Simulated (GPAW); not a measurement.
# Calculated records

```json
{"subject": "Core-hole calculation of the S K edge in zinc-blende (ZnS)₁₋ₓ(CdS)ₓ at x = 1", "lattice_ang": [[0.0, 5.82, 5.82], [5.82, 0.0, 5.82], [5.82, 5.82, 0.0]], "atoms": [["Cd", 0.0, 0.0, 0.0], ["S", 0.125, 0.125, 0.125], ["Cd", 0.0, 0.0, 0.5], ["S", 0.125, 0.125, 0.625], ["Cd", 0.0, 0.5, 0.0], ["S", 0.125, 0.625, 0.125], ["Cd", 0.0, 0.5, 0.5], ["S", 0.125, 0.625, 0.625], ["Cd", 0.5, 0.0, 0.0], ["S", 0.625, 0.125, 0.125], ["Cd", 0.5, 0.0, 0.5], ["S", 0.625, 0.125, 0.625], ["Cd", 0.5, 0.5, 0.0], ["S", 0.625, 0.625, 0.125], ["Cd", 0.5, 0.5, 0.5], ["S", 0.625, 0.625, 0.625]], "method": "X-ray absorption from dipole matrix elements to empty bands, plane-wave PAW LDA (and 1 further level or step)", "program": "GPAW 26.7.0", "settings_of_one_run": "absorber element S, edge K, core hole XCH, cutoff 400 eV, 3×3×3 k-mesh, smearing width 0.04 eV, charge keyword -1 e, hole distance 8.231 Å, k mesh spectrum 4×4×4, empty bands 201, core width tabulated 0.59 eV", "cost": "3 runs, 6.5 min in all on 4 MPI ranks of Arm Neoverse V1, shared host (the runs of this entry)", "results": {"absorber_and_edge": "S K, atom 2 of the ground-state input (counted from 1)", "surroundings": "4 Cd at 2.52 Å (tetrahedral)", "highest_intensity_below_16_ev": "3.3 eV above the zero, height 2.15", "photon_energy_of_the_zero_with_the_added_terms": "2457.5 eV (raw 2474.3 eV; LDA puts this hole about 9 eV below PBE, itself good to a few eV)"}}
```

[Logs are printed without paths, hosts, clocks, repeated set-up lines and the standing remarks that a program may print on its own settings, such as how far it seeks lower states.]

[Hosts, paths, dates, database ids (printed as entryN), source tags and the programs' standing remarks are cut or masked in the printed files.]

[Lists of maxima count a maximum above −3 eV only where it reaches 4 % of the highest in the window and stands out from its surroundings by 2 % of it (1.5 % where it reaches 55 %); shoulders and weaker maxima are passed over, and of the rest the first, up to two pre-edge ones and the few strongest are named.]
